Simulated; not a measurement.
```
Surface bands of Si(111)-(1x1)-Ag, top site, H below
1.0
     3.83959    0.00000    0.00000
    -1.91979    3.32518    0.00000
     0.00000    0.00000   35.38380
H Si Ag
1 10 1
Direct
  0.00000 0.00000 0.25423
  0.00000 0.00000 0.29675
  0.66667 0.33333 0.31890
  0.66667 0.33333 0.38535
  0.33333 0.66667 0.40750
  0.33333 0.66667 0.47442
  0.00000 0.00000 0.49702
  0.00000 0.00000 0.56395
  0.66667 0.33333 0.58641
  0.66667 0.33333 0.65363
  0.33333 0.66667 0.67505
  0.33333 0.66667 0.74338
# method: plane-wave DFT, PBE, built-in PAW (and 2 further levels or steps)
# program: unnamed code
# settings of one run: cutoff 420 eV, 12×12×1 k-mesh, smearing width 0.05 eV, surface Si(111)-(1x1)-Ag, top site, H below
# cost: 5 runs, 7.3 min in all on 4 threads of Intel Xeon Platinum 8488C (Sapphire Rapids), shared host (the runs of this entry)
# notes: The program’s warnings: xc potential rough in thin density. Semilocal functionals give gaps that are too small, and confinement in a thin slab widens them. The in-plane lattice is held at a typed value, so part of the relaxation answers the strain against the functional’s own lattice constant. Image-potential states are missing at this level, since the potential falls off too fast in the vacuum.
# ionisation energy, upper face, without spin-orbit coupling: 3.48 eV
# electron affinity, upper face, without spin-orbit coupling: 2.83 eV
# ionisation energy, upper face, with spin-orbit coupling: 3.46 eV
# electron affinity, upper face, with spin-orbit coupling: 2.83 eV
# gap without spin-orbit coupling: 0.651 eV
# gap with spin-orbit coupling: 0.632 eV
# largest split over 2k that stays linear in k: 0.0233 eV Å
# surface-weighted level nearest the Fermi level at the zone centre: 0.353 eV
# surface-weighted level nearest the Fermi level at K: -1.03 eV
# surface-weighted level nearest the Fermi level at M: -1.06 eV
```

[Logs are printed without paths, hosts, clocks, repeated set-up lines and the standing remarks that a program may print on its own settings, such as how far it seeks lower states.]

[Hosts, paths, dates, database ids (printed as entryN), source tags and the programs' standing remarks are cut or masked in the printed files.]

[Maps of the electrostatic potential energy from the program leave out the sawtooth potential of an applied field or a dipole correction, so their vacuum need not be flat; planar profiles and work functions include it.]
